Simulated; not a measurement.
Computed results, one entry a study.

**The stack of 2H-MoS2 under Ta2CS2 MXene, upper layer turned by 180° under a gate**

The cell holds 8 atoms: 4 S, 1 Mo, 2 Ta and 1 C. Its edges and angles: a = 3.190 Å, b = 3.190 Å, c = 53.882 Å, α = 90.0°, β = 90.0°, γ = 120.0°. Regions: layer 1: 2H-MoS2, 3 atoms (2 S and 1 Mo); layer 2: Ta2CS2 MXene, 5 atoms (2 S, 2 Ta and 1 C). Vacuum lies along c.

| Item | Value |
| --- | --- |
| method | plane-wave DFT, LDA, built-in PAW (and 1 further level or step) |
| program | unnamed code |
| settings of one run | cutoff 420 eV, 54×54×1 k-mesh, Fermi-Dirac occupations, smearing width 0.02585 eV, 2 layers, stack of 2H-MoS2 under Ta2CS2 MXene, upper layer turned by 180°, gates one, above, added electrons 0, PAW set soft 2, distance from the layer to a gate 4 Å |
| cost | 12 runs, 32 min in all on 8 threads of Arm Neoverse V2, shared host (the runs of this entry) |
| notes | The program’s warnings: xc potential rough in thin density. The main runs have no spin polarisation; a magnetic state could lie lower and would change these results. Spin-orbit coupling is left out, which matters for the bands of elements this heavy. The MXene’s terminations sit over the metal atoms of its far layer; the site over carbon or nitrogen, which some compounds prefer, was not run. |
| gap with uncharged gates | none |
| gate voltage at 10×10¹³ holes per cm² | -5.75 V |
| gate voltage at 10×10¹³ electrons per cm² | +5.55 V |
| total capacitance near 6.5×10¹³ holes per cm² | 2.78 µF/cm² |

Putting 10×10¹³ holes per cm² on the layer takes -5.75 V on the gate; how far the Fermi level moves against the bands is taken for single layers without spin and with an even electron count alone. Plates 4 Å apart would give 2.21 µF/cm² in vacuum; the computed total runs from 2.8 to 2.90 µF/cm². A value over that of the plates means that the screening charge has its centre outside the outer atoms; a low density of states works the other way.

[Hosts, paths, dates, database ids (printed as entryN), source tags and the programs' standing remarks are cut or masked in the printed files.]

[Maps of the electrostatic potential energy from the program leave out the sawtooth potential of an applied field or a dipole correction, so their vacuum need not be flat; planar profiles and work functions include it.]
